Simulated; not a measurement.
## λ, α²F and ρ(T) of IrAu in the L10 ordering

The plan: relax IrAu in the L10 ordering, check its phonons, and, if the lattice is stable, compute its Eliashberg function and ρ(T).

Method: DFT PBE, scalar-relativistic, plane waves, PAW, in the first sound run; inputs show where later runs differ.

The structure was built from a prototype and need not be the compound's stable phase.

### Step 1. The starting structure

Symmetry: P4/mmm, No. 123, tetragonal system. Conventional cell: a = 2.803 Å, b = 2.803 Å, c = 3.964 Å, α = 90.00°, β = 90.00°, γ = 90.00°. Nearest to Au lie 4 Au at 2.80 Å and 8 Ir at 2.80 Å. Nearest to Ir lie 4 Ir at 2.80 Å and 8 Au at 2.80 Å. Farther neighbours are not listed.

As a file:

```cif
data_structure
_symmetry_space_group_name_H-M 'P 1'
_symmetry_Int_Tables_number 1
_cell_length_a 2.8027
_cell_length_b 2.8027
_cell_length_c 3.9637
_cell_angle_alpha 90.000
_cell_angle_beta 90.000
_cell_angle_gamma 90.000
_cell_volume 31.14
loop_
_atom_site_label
_atom_site_type_symbol
_atom_site_fract_x
_atom_site_fract_y
_atom_site_fract_z
_atom_site_occupancy
Au1 Au 0.00000 0.00000 0.00000 1
Ir2 Ir 0.50000 0.50000 0.50000 1
```

### Step 2. Relaxation

The structure is brought to rest under this functional.

input.yaml

```yaml
crystal:
  lattice:
    - [2.8027, 0.0, 0.0]
    - [0.0, 2.8027, 0.0]
    - [0.0, 0.0, 3.96366]
  atoms:
    - { symbol: Au, position: [0.0, 0.0, 0.0] }
    - { symbol: Ir, position: [0.5, 0.5, 0.5] }
kpoints:
  mp_grid: { grid: [10, 10, 8] }
hamiltonian:
  xc: pbe
scf:
  occupations: { method: gaussian, width: 0.1 }
output:
  forces: true
  stress: true
  eigenvalues: true
relax:
  adjacent_minimum: "off"
  f_tol: 0.005
  max_steps: 80
  cell: { stress_tol: 0.05 }
```

On the command line:

```console
$ dft run input.yaml --threads 4 --pin off --max-ram 8192MiB --backend cpu --events-out ev --progress --plain --runs-dir out
```

Numbers of over 12 decimals in the logs are rounded to 6 here.

Log:

```text
Engine: dft, x86_64-unknown-linux-gnu
Pseudopotentials: kind: paw
Pseudopotential: Au, paw, valence charge 19, recommended cutoff 420 eV (normal), Au.paw
Pseudopotential: Ir, paw, valence charge 17, recommended cutoff 420 eV (normal), Ir.paw
Functional definition: PBE
  parameter kappa = 0.804
  parameter beta = 0.066725
  exchange = pbe_x(kappa = kappa, mu = beta*pi^2/3)
  correlation = pbe_c(beta = beta)
Crystal: 2 atoms, lattice volume = 31.135 Å³
Basis set: ecut = 420 eV, 609 PW (Γ), exchange–correlation on 40×40×54 points (8 copies of the dense FFT grid, shifted against one another)
Bands: 22, of which v1, the nominal top of the filled ones, is band 18 counted from 1 (17 counted from 0)
Symmetry: 16 space group operations
Space group: P4/mmm (ITA 123), of the structure as read, at distance tolerance 3.1e-5 Å
k-points: 105 of 800
Non-local potential: Au, projectors of the file, l = 0: 3, l = 1: 2, l = 2: 2, l = 3: 1
Non-local potential: Ir, projectors of the file, l = 0: 3, l = 1: 2, l = 2: 2, l = 3: 1
PAW form: soft (Blöchl's): semilocal exchange-correlation on the pseudo side does not see the compensation charge
PAW one-centre angular grid: Au, 590 points (default); XC on 64 Gauss nodes
PAW one-centre angular grid: Ir, 590 points (default); XC on 64 Gauss nodes
Initial density: superposition of atomic densities (neutral atoms: chi_scale 0, normalization atom), corrected by the library's trained network
Initial wavefunctions: pseudopotential atomic-orbital guess
Functional: x = pbe(κ = 0.804, μ = 0.219515), c = pbe(β = 0.066725)
SCF iter   1: F=—  HF=-25083.580532 eV  |F-HF|=—  |Δ(HF+E_count)|=         —  Δρ=8.50e-3  dr2=1.20e-2  ethr=1.77e-3  ⟨swp⟩=4.2  Hψ=8537  notcnv=0
preconditioner: auto → Kerker (q_TF=auto, 2.795 Å⁻¹)  [metal: Δε(μ)=0.014 eV  Ē_g=9.320 eV  σ=0.100 eV  W_gap=0.08  n_scr=14 (ndim 8)  ℏωp=29.8 eV  f_vac=0.000  D(μ)=3.29/eV (n_scr^D=36)]
SCF iter   2: F=—  HF=-25083.579885 eV  |F-HF|=—  |Δ(HF+E_count)|=   6.46e-4  Δρ=4.40e-3  dr2=2.89e-3  ethr=3.34e-5  ⟨swp⟩=1.1  Hψ=3159  notcnv=0
SCF iter   3: F=—  HF=-25083.579537 eV  |F-HF|=—  |Δ(HF+E_count)|=   3.48e-4  Δρ=7.68e-4  dr2=1.39e-4  ethr=8.02e-6  ⟨swp⟩=2.2  Hψ=3311  notcnv=0
SCF iter   4: F=—  HF=-25083.579509 eV  |F-HF|=—  |Δ(HF+E_count)|=   2.77e-5  Δρ=1.62e-4  dr2=1.39e-5  ethr=3.87e-7  ⟨swp⟩=2.2  Hψ=3504  notcnv=0
SCF iter   5: F=—  HF=-25083.579505 eV  |F-HF|=—  |Δ(HF+E_count)|=   4.21e-6  Δρ=5.02e-5  dr2=1.02e-6  ethr=3.86e-8  ⟨swp⟩=2.2  Hψ=3106  notcnv=0
SCF iter   6: F=-25083.579505 eV  HF=-25083.579505 eV  |F-HF|=8.23e-9  |Δ(HF+E_count)|=   1.57e-7  Δρ=1.31e-5  dr2=4.44e-8  ethr=2.78e-10  ⟨swp⟩=5.4  Hψ=9288  notcnv=0
SCF 1 converged in 6 iterations: F = -25083.579505 eV  dr2 = 4.44e-8
  greatest PAW one-centre occupation: 1.000 electrons in one spin orbital (limit 2), on the Au atom at site 0 (counted from 0), in its partial waves of l = 0
relax step   1: F+E_penalty+E_count = -25083.57950500 eV  Δ(F+E_penalty+E_count) = +0.000e0 eV  max|allowed force component| = 9.269e-30 eV/Å  Δτ_max = 0.0000 Å  P = +7.952 GPa  Ω = 31.135 Å³  (6 SCF iters, dr2 threshold 1.00e-7 eV, accepted)
Crystal: 2 atoms, lattice volume = 34.164 Å³
Basis set: ecut = 420 eV, 673 PW (Γ), exchange–correlation on 40×40×54 points (8 copies of the dense FFT grid, shifted against one another)
Initial density: handed on by an earlier stage of this run
Initial wavefunctions: those handed on with the density
iter 1 solved again at ethr=8.92e-4 eV; its pass at ethr=3.10e-3 eV (dr2=3.21e-1 eV) is discarded
SCF iter   1: F=—  HF=-25083.579135 eV  |F-HF|=—  |Δ(HF+E_count)|=         —  Δρ=1.99e-2  dr2=3.22e-1  ethr=8.92e-4  ⟨swp⟩=1.0  Hψ=11626  notcnv=0
preconditioner: auto → Kerker (q_TF=auto, 2.752 Å⁻¹)  [metal: Δε(μ)=0.004 eV  Ē_g=8.549 eV  σ=0.100 eV  W_gap=0.02  n_scr=14 (ndim 8)  ℏωp=28.4 eV  f_vac=0.000  D(μ)=3.65/eV (n_scr^D=48)]
SCF iter   2: F=—  HF=-25083.528231 eV  |F-HF|=—  |Δ(HF+E_count)|=   5.09e-2  Δρ=5.93e-3  dr2=1.67e-2  ethr=8.92e-4  ⟨swp⟩=2.0  Hψ=2750  notcnv=0
SCF iter   3: F=—  HF=-25083.525439 eV  |F-HF|=—  |Δ(HF+E_count)|=   2.79e-3  Δρ=3.63e-3  dr2=5.34e-3  ethr=4.63e-5  ⟨swp⟩=1.0  Hψ=3150  notcnv=0
SCF iter   4: F=—  HF=-25083.523915 eV  |F-HF|=—  |Δ(HF+E_count)|=   1.52e-3  Δρ=5.72e-4  dr2=1.72e-4  ethr=1.48e-5  ⟨swp⟩=2.0  Hψ=4034  notcnv=0
SCF iter   5: F=—  HF=-25083.523851 eV  |F-HF|=—  |Δ(HF+E_count)|=   6.46e-5  Δρ=1.89e-4  dr2=1.61e-5  ethr=4.77e-7  ⟨swp⟩=2.2  Hψ=3632  notcnv=0
SCF iter   6: F=—  HF=-25083.523848 eV  |F-HF|=—  |Δ(HF+E_count)|=   2.63e-6  Δρ=4.58e-5  dr2=9.24e-7  ethr=4.46e-8  ⟨swp⟩=2.4  Hψ=3246  notcnv=0
SCF iter   7: F=-25083.523848 eV  HF=-25083.523848 eV  |F-HF|=4.37e-9  |Δ(HF+E_count)|=   6.14e-8  Δρ=1.18e-5  dr2=4.12e-8  ethr=5.56e-10  ⟨swp⟩=5.2  Hψ=9068  notcnv=0
SCF 2 converged in 7 iterations: F = -25083.523848 eV  dr2 = 4.12e-8
relax step   2: F+E_penalty+E_count = -25083.52384811 eV  Δ(F+E_penalty+E_count) = +5.566e-2 eV  max|allowed force component| = 1.022e-28 eV/Å  Δτ_max = 0.0000 Å  P = -11.750 GPa  Ω = 34.164 Å³  energy of the carried Pulay correction = -1.277e-3 eV  (7 SCF iters, dr2 threshold 2.00e-7 eV, rejected (line search))
Crystal: 2 atoms, lattice volume = 32.293 Å³
Basis set: ecut = 420 eV, 641 PW (Γ), exchange–correlation on 40×40×54 points (8 copies of the dense FFT grid, shifted against one another)
iter 1 solved again at ethr=3.31e-4 eV; its pass at ethr=3.10e-3 eV (dr2=1.19e-1 eV) is discarded
SCF iter   1: F=—  HF=-25083.621967 eV  |F-HF|=—  |Δ(HF+E_count)|=         —  Δρ=1.27e-2  dr2=1.19e-1  ethr=3.31e-4  ⟨swp⟩=1.0  Hψ=12173  notcnv=0
preconditioner: auto → Kerker (q_TF=auto, 2.778 Å⁻¹)  [metal: Δε(μ)=0.015 eV  Ē_g=8.906 eV  σ=0.100 eV  W_gap=0.09  n_scr=14 (ndim 8)  ℏωp=29.2 eV  f_vac=0.000  D(μ)=3.64/eV (n_scr^D=48)]
SCF iter   2: F=—  HF=-25083.609563 eV  |F-HF|=—  |Δ(HF+E_count)|=   1.24e-2  Δρ=6.59e-3  dr2=3.66e-2  ethr=3.31e-4  ⟨swp⟩=1.0  Hψ=2310  notcnv=0
SCF iter   3: F=—  HF=-25083.603642 eV  |F-HF|=—  |Δ(HF+E_count)|=   5.92e-3  Δρ=1.31e-3  dr2=1.35e-3  ethr=1.02e-4  ⟨swp⟩=1.1  Hψ=2324  notcnv=0
SCF iter   4: F=—  HF=-25083.603376 eV  |F-HF|=—  |Δ(HF+E_count)|=   2.66e-4  Δρ=3.08e-4  dr2=3.29e-5  ethr=3.76e-6  ⟨swp⟩=1.7  Hψ=3052  notcnv=0
SCF iter   5: F=—  HF=-25083.603356 eV  |F-HF|=—  |Δ(HF+E_count)|=   2.00e-5  Δρ=8.24e-5  dr2=3.16e-6  ethr=9.13e-8  ⟨swp⟩=2.2  Hψ=3530  notcnv=0
SCF iter   6: F=—  HF=-25083.603352 eV  |F-HF|=—  |Δ(HF+E_count)|=   4.31e-6  Δρ=1.99e-5  dr2=1.69e-7  ethr=8.79e-9  ⟨swp⟩=2.6  Hψ=3773  notcnv=0
SCF iter   7: F=—  HF=-25083.603352 eV  |F-HF|=—  |Δ(HF+E_count)|=   2.39e-8  Δρ=5.79e-6  dr2=9.69e-9  ethr=4.69e-10  ⟨swp⟩=2.5  Hψ=3793  notcnv=0
SCF iter   8: F=—  HF=-25083.603352 eV  |F-HF|=—  |Δ(HF+E_count)|=  5.64e-10  Δρ=1.18e-6  dr2=2.67e-10  ethr=2.69e-11  ⟨swp⟩=2.1  Hψ=3159  notcnv=0
SCF iter   9: F=—  HF=-25083.603352 eV  |F-HF|=—  |Δ(HF+E_count)|=  7.64e-11  Δρ=2.62e-7  dr2=2.05e-11  ethr=1.00e-12  ⟨swp⟩=5.3  Hψ=9599  notcnv=0
SCF iter  10: F=-25083.603352 eV  HF=-25083.603352 eV  |F-HF|=3.64e-12  |Δ(HF+E_count)|=  7.28e-12  Δρ=4.15e-8  dr2=3.22e-13  ethr=1.00e-12  ⟨swp⟩=5.0  Hψ=8593  notcnv=0
SCF 3 converged in 10 iterations: F = -25083.603352 eV  dr2 = 3.22e-13
relax step   3: F+E_penalty+E_count = -25083.60335199 eV  Δ(F+E_penalty+E_count) = -2.385e-2 eV  max|allowed force component| = 9.762e-30 eV/Å  Δτ_max = 0.0000 Å  P = -1.047 GPa  Ω = 32.293 Å³  energy of the carried Pulay correction = -5.033e-4 eV  (10 SCF iters, accepted)
[...]
relax step   4: F+E_penalty+E_count = -25083.60398422 eV  Δ(F+E_penalty+E_count) = -6.322e-4 eV  max|allowed force component| = 1.254e-28 eV/Å  Δτ_max = 0.0000 Å  P = -0.117 GPa  Ω = 32.157 Å³  energy of the carried Pulay correction = -4.460e-4 eV  (6 SCF iters, dr2 threshold 2.00e-7 eV, accepted)
[...]
relax step   5: F+E_penalty+E_count = -25083.60427577 eV  Δ(F+E_penalty+E_count) = -2.916e-4 eV  max|allowed force component| = 1.026e-29 eV/Å  Δτ_max = 0.0000 Å  P = +0.040 GPa  Ω = 32.126 Å³  energy of the carried Pulay correction = -4.354e-4 eV  (6 SCF iters, dr2 threshold 2.00e-7 eV, accepted)
[...]
relax step   6: F+E_penalty+E_count = -25083.60432669 eV  Δ(F+E_penalty+E_count) = -5.092e-5 eV  max|allowed force component| = 5.206e-29 eV/Å  Δτ_max = 0.0000 Å  P = +0.003 GPa  Ω = 32.127 Å³  energy of the carried Pulay correction = -4.372e-4 eV  (6 SCF iters, dr2 threshold 2.29e-8 eV, accepted)
Initial wavefunctions: pseudopotential atomic-orbital guess (no wavefunctions were taken with the density)
iter 1 solved again at ethr=5.35e-9 eV; its pass at ethr=3.10e-3 eV (dr2=1.93e-6 eV) is discarded
SCF iter   1: F=—  HF=-25083.604667 eV  |F-HF|=—  |Δ(HF+E_count)|=         —  Δρ=2.58e-4  dr2=8.39e-7  ethr=5.35e-9  ⟨swp⟩=3.8  Hψ=16404  notcnv=0
SCF iter   2: F=—  HF=-25083.604693 eV  |F-HF|=—  |Δ(HF+E_count)|=   2.60e-5  Δρ=1.32e-4  dr2=2.15e-7  ethr=2.33e-9  ⟨swp⟩=1.0  Hψ=2310  notcnv=0
SCF iter   3: F=—  HF=-25083.604705 eV  |F-HF|=—  |Δ(HF+E_count)|=   1.27e-5  Δρ=5.39e-6  dr2=1.15e-9  ethr=5.99e-10  ⟨swp⟩=3.0  Hψ=4294  notcnv=0
SCF iter   4: F=—  HF=-25083.604705 eV  |F-HF|=—  |Δ(HF+E_count)|=   1.58e-8  Δρ=6.17e-7  dr2=7.48e-11  ethr=3.19e-12  ⟨swp⟩=2.5  Hψ=3959  notcnv=0
iter 5 did not close the SCF: its close was put off for the readings that it lacked (scf_convergence_deferred on its scf_iter line)
SCF iter   5: F=-25083.604705 eV  HF=-25083.604705 eV  |F-HF|=0.00e0  |Δ(HF+E_count)|=  1.02e-10  Δρ=1.06e-7  dr2=7.72e-12  ethr=1.00e-12  ⟨swp⟩=1.0  Hψ=2310  notcnv=0
SCF iter   6: F=-25083.604705 eV  HF=-25083.604705 eV  |F-HF|=3.64e-12  |Δ(HF+E_count)|=    0.00e0  Δρ=3.31e-8  dr2=4.80e-13  ethr=1.00e-12  ⟨swp⟩=4.0  Hψ=9666  notcnv=0
SCF 7 converged in 6 iterations: F = -25083.604705 eV  dr2 = 4.80e-13
relax step   7: F+E_penalty+E_count = -25083.60470545 eV  Δ(F+E_penalty+E_count) = -3.788e-4 eV  max|allowed force component| = 9.230e-29 eV/Å  Δτ_max = 0.0000 Å  P = -0.013 GPa  Ω = 32.127 Å³  stress off target by 1.93e-2 GPa  SCF on the basis re-selected at this cell (its energy is not comparable with the rows above)  (6 SCF iters)
basis re-selected at this cell: Δ(F+E_penalty+E_count) = -3.788e-4 eV, ΔP = -0.016 GPa vs the last step (what re-selecting the basis moved, of the pressure what is left beyond the Pulay correction that the steps carried, after the strain that the cell walked since its last selection, with what the two solves' SCF thresholds leave and, on support functions, any second-order correction that the steps lacked; it is no m [...]
SCF converged after 6 iterations
Free energy (F): -25083.604705 eV
Harris-Foulkes:  -25083.604705 eV  (|F-HF|=3.64e-12)
Internal energy: -25083.587473 eV  (E = F + TS)
E sigma→0 (E₀):  -25083.596089 eV
Entropy (-TS):   -0.017233 eV (-8.616 meV/atom)
Fermi energy:    21.934480 eV
--- Per-component energies (eV) ---
  E_band       = -318.773296
  E_kinetic    = 1226.427696
  E_local      = -2840.763074  (includes V_loc(G=0)·N_el)
  E_nonlocal   = 146.234221
  E_hartree    = 1157.890760
  E_xc         = -495.346948
  E_vxc        = -574.500276  (∫ρ·V_xc dr)
  E_paw        = -18929.227816  (= ΣΔE_a)
  E_vpaw       = -591.954865  (= ΣTr[D̂ρ^β])
  E_aug_tail   = 0.001507  (compensation charges beyond the density's cutoff)
  E_ewald      = -5348.803818
  E_smearing   = -0.017233  (= −TS)
  E_closure    = -0.000000  (closes the sum)
  Σ components = -25083.604705   (vs F -25083.604705, Δ=0.00e0)
--- Forces (eV/Å), atoms counted from 1 ---
  atom   1  Au    -0.00000000    -0.00000000     0.00000000
  atom   2  Ir     0.00000000     0.00000000     0.00000000
  max |Σ_I F_I| component: 1.69e-28 eV/Å
--- Stress (GPa, compression-positive) ---
       -0.009724       0.000000       0.000000
        0.000000      -0.009724       0.000000
        0.000000       0.000000      -0.019272
  P = ⅓ Tr σ = -0.0129 GPa (-0.129 kbar)
--- Band table (eV; the first three rows and the last of 105) ---
  k-point 0: bands = [... 14 lower, 18.9287, 20.1674, 22.3377, 22.3377, 22.3476, 23.6532, 30.1263, 32.4483]
  k-point 1: bands = [... 14 lower, 18.9497, 19.9914, 22.1073, 22.1073, 22.3124, 22.6921, 31.4510, 32.9267]
  k-point 2: bands = [... 14 lower, 19.0020, 19.3928, 21.1177, 21.5635, 21.5635, 22.2260, 34.2147, 34.2147]
  k-point 104: bands = [... 14 lower, 18.3891, 20.1659, 20.9791, 23.4777, 26.8431, 29.2099, 29.4575, 29.4575]
--- Relaxed structure (6 steps of the walk, 5 accepted, 1 SCFs on fresh bases) ---
  F+E_penalty+E_count = -25083.60470545 eV   max|allowed force component| = 9.230e-29 eV/Å   (the final SCF, on the basis selected at the relaxed cell)
  cell:  # Å, volume = 32.1270 Å³
    - [2.850639, 0, 0.0]
    - [0, 2.850639, 0.0]
    - [0.0, 0.0, 3.953533]
  atoms:
    - { symbol: Au, position: [0, 0, 0.0] }
    - { symbol: Ir, position: [0.500000, 0.500000, 0.500000] }
```

Run time: 4.8 s. Hardware: 4 threads of Intel Xeon Platinum 8559C (Emerald Rapids), shared host; peak memory 0.46 GiB; 17 s of CPU time.

Step by step:

```tsv
step	energy less that of the first step (eV)	largest force component (eV/Å)	pressure (GPa)	volume (Å³)
1	0.0000	0.0000	7.95	31.14
2	0.0557	0.0000	-11.75	34.16
3	-0.0238	0.0000	-1.05	32.29
4	-0.0245	0.0000	-0.12	32.16
5	-0.0248	0.0000	0.04	32.13
6	-0.0248	0.0000	0.00	32.13
7*	-0.0252	0.0000	-0.01	32.13
```

Relaxation steps marked * repeat the geometry before them on a plane-wave basis chosen anew for their cell, so energy and pressure can jump there. Relaxation step 2 was tried and not accepted.

Forces are held to the 16 operations that the run works with; a distortion that breaks them can't arise in this run.

```tsv
conventional cell, symmetrised	before	after	change
a (Å)	2.803	2.851	+1.7 %
b (Å)	2.803	2.851	+1.7 %
c (Å)	3.964	3.954	-0.3 %
volume (Å³/atom)	15.57	16.06	+3.2 %
```

Final coordinates:

```xyz
2
Lattice="2.8506 0.0000 0.0000 0.0000 2.8506 0.0000 0.0000 0.0000 3.9535" Properties=species:S:1:pos:R:3 pbc="T T T"
Au    0.0000    0.0000    0.0000
Ir    1.4253    1.4253    1.9768
```

Numbers from this step:

- pressure: -0.01291 GPa
- volume per atom: 16.06 Å³
- metallic on mesh: yes
- gap on the k-mesh: 0 eV

The largest force is now zero by symmetry and the largest stress component 0.019 GPa.

### Step 3. Tight relaxation

No force is left; the cell is relaxed once more with another smearing and tight thresholds.

input.yaml, the sections that differ from step 2:

```yaml
crystal:
  lattice:
    - [2.8506385111, 0.0, 0.0]
    - [0.0, 2.8506385111, 0.0]
    - [0.0, 0.0, 3.9535332547]
  atoms:
    - { symbol: Au, position: [0.0, 0.0, 0.0] }
    - { symbol: Ir, position: [0.5, 0.5, 0.5] }
scf:
  occupations: { method: methfessel_paxton, width: 0.2 }
relax:
  adjacent_minimum: "off"
  f_tol: 0.001
  max_steps: 60
  cell: { stress_tol: 0.01 }
# kpoints, hamiltonian, output: as in step 2
```

Log:

```text
[the first part of the log is left out]
  E_hartree    = 1157.658056
  E_xc         = -495.352248
  E_vxc        = -574.507684  (∫ρ·V_xc dr)
  E_paw        = -18929.221690  (= ΣΔE_a)
  E_vpaw       = -591.946741  (= ΣTr[D̂ρ^β])
  E_aug_tail   = 0.001507  (compensation charges beyond the density's cutoff)
  E_ewald      = -5349.186809
  E_smearing   = -0.006900  (= −TS)
  E_closure    = 0.000000  (closes the sum)
  Σ components = -25083.597325   (vs F -25083.597325, Δ=0.00e0)
[...]
--- Stress (GPa, compression-positive) ---
       -0.000385      -0.000000       0.000000
       -0.000000      -0.000385      -0.000000
        0.000000      -0.000000      -0.002531
  P = ⅓ Tr σ = -0.0011 GPa (-0.011 kbar)
--- Band table (eV; the first three rows and the last of 105) ---
[...]
--- Relaxed structure (5 steps of the walk, 4 accepted, 1 SCFs on fresh bases) ---
[...]
cell:  # Å, volume = 32.1201 Å³
    - [2.851399, 0, 0.0]
    - [0, 2.851399, 0.0]
    - [0.0, 0.0, 3.950584]
  atoms:
    - { symbol: Au, position: [0, 0, 0.0] }
    - { symbol: Ir, position: [0.5, 0.5, 0.500000] }
```

It took 3.9 s on 4 threads; peak memory 0.46 GiB; 13 s of CPU time.

Little changed from the start: no atom moved by 0.005 Å and no cell edge by 0.1 %.

Numbers from this step:

| Property | Result |
| --- | --- |
| pressure | -0.001101 GPa |

The largest force is now zero by symmetry and the largest stress component 0.0025 GPa, small enough for phonons.

(Part 1 of 5 ends here.)

[Logs are printed without paths, hosts, clocks, repeated set-up lines and the standing remarks that a program may print on its own settings, such as how far it seeks lower states.]

[Hosts, paths, dates, database ids (printed as entryN), source tags and the programs' standing remarks are cut or masked in the printed files.]
